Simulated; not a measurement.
Computed results, one entry a study.

**LaCr: relaxing a made-up structure**

The structure is cubic, space group Fm-3m (No. 225). Conventional cell: a = 6.057 Å, b = 6.057 Å, c = 6.057 Å, α = 90.00°, β = 90.00°, γ = 90.00°. Nearest to La lie 6 Cr at 3.03 Å. Nearest to Cr lie 6 La at 3.03 Å. Farther neighbours are not listed.

```xyz
2
Lattice="0.0000 3.0286 3.0286 3.0286 0.0000 3.0286 3.0286 3.0286 0.0000" Properties=species:S:1:pos:R:3 pbc="T T T"
La    0.0000    0.0000    0.0000
Cr    3.0286    3.0286    3.0286
```

| Quantity | Value |
| --- | --- |
| method | DFT, PBEsol, plane-wave PAW, files of the set soft_1, scalar-relativistic, ferromagnetic start, cell and ions relaxed at zero pressure; PAW set soft_1 (and 1 further level or step) |
| program | unnamed code |
| settings of one run | cutoff 420 eV, 8×8×8 k-mesh, Fermi-Dirac occupations, smearing width 0.05 eV, collinear spin, PAW set soft 1, starting moments 0 3 μB |
| cost | 2 runs, 13 s in all on 4 threads of Intel Xeon Platinum 8375C at 2.90GHz (Ice Lake), shared host (the runs of this entry) |
| notes | The run is spin-polarised, with a total moment of 3.92 μB a cell (absolute 4.18). Bands cross the Fermi level, so it is a metal or semimetal at this level. Spin-orbit coupling is left out, which can matter for elements this heavy. |
| space group, relaxed | Fm-3m |
| conventional cell | a = 6.057, b = 6.057, c = 6.057 Å; α = 90.0°, β = 90.0°, γ = 90.0° |
| volume per atom | 27.78 Å³ (guess 22.63) |
| total moment | 3.92 μB in the cell of 2 atoms |

LaCr relaxes to Fm-3m with a = 6.057, b = 6.057 and c = 6.057 Å. The guessed volume was 19 % too small.

**LaCr, from a guessed structure to a relaxed one**

Symmetry: Pm-3m, No. 221, cubic system. The conventional cell has a = 3.654 Å, b = 3.654 Å, c = 3.654 Å, α = 90.00°, β = 90.00°, γ = 90.00°. La has 8 Cr at 3.16 Å nearest. Nearest to Cr lie 8 La at 3.16 Å. Farther neighbours are not listed.

- method: DFT, PBEsol, plane-wave PAW, files of the set soft_1, scalar-relativistic, ferromagnetic start, cell and ions relaxed at zero pressure; PAW set soft_1 (and 1 further level or step)
- program: unnamed code
- settings of one run: cutoff 420 eV, 8×8×8 k-mesh, Fermi-Dirac occupations, smearing width 0.05 eV, collinear spin, PAW set soft 1, starting moments 0 3 μB
- cost: 2 runs, 14 s in all on 4 threads of Intel Xeon Platinum 8375C at 2.90GHz (Ice Lake), shared host (the runs of this entry)
- notes: The run is spin-polarised, with a total moment of 3.45 μB a cell (absolute 3.77). Bands cross the Fermi level, so it is a metal or semimetal at this level. Spin-orbit coupling is left out, which can matter for elements this heavy.
- space group, relaxed: Pm-3m
- conventional cell: a = 3.654, b = 3.654, c = 3.654 Å; α = 90.0°, β = 90.0°, γ = 90.0°
- volume per atom: 24.38 Å³ (guess 21.09)
- total moment: 3.45 μB in the cell of 2 atoms

LaCr relaxes to Pm-3m with a = 3.654, b = 3.654 and c = 3.654 Å. The guessed volume was 14 % too small.

[Logs are printed without paths, hosts, clocks, repeated set-up lines and the standing remarks that a program may print on its own settings, such as how far it seeks lower states.]

[Hosts, paths, dates, database ids (printed as entryN), source tags and the programs' standing remarks are cut or masked in the printed files.]
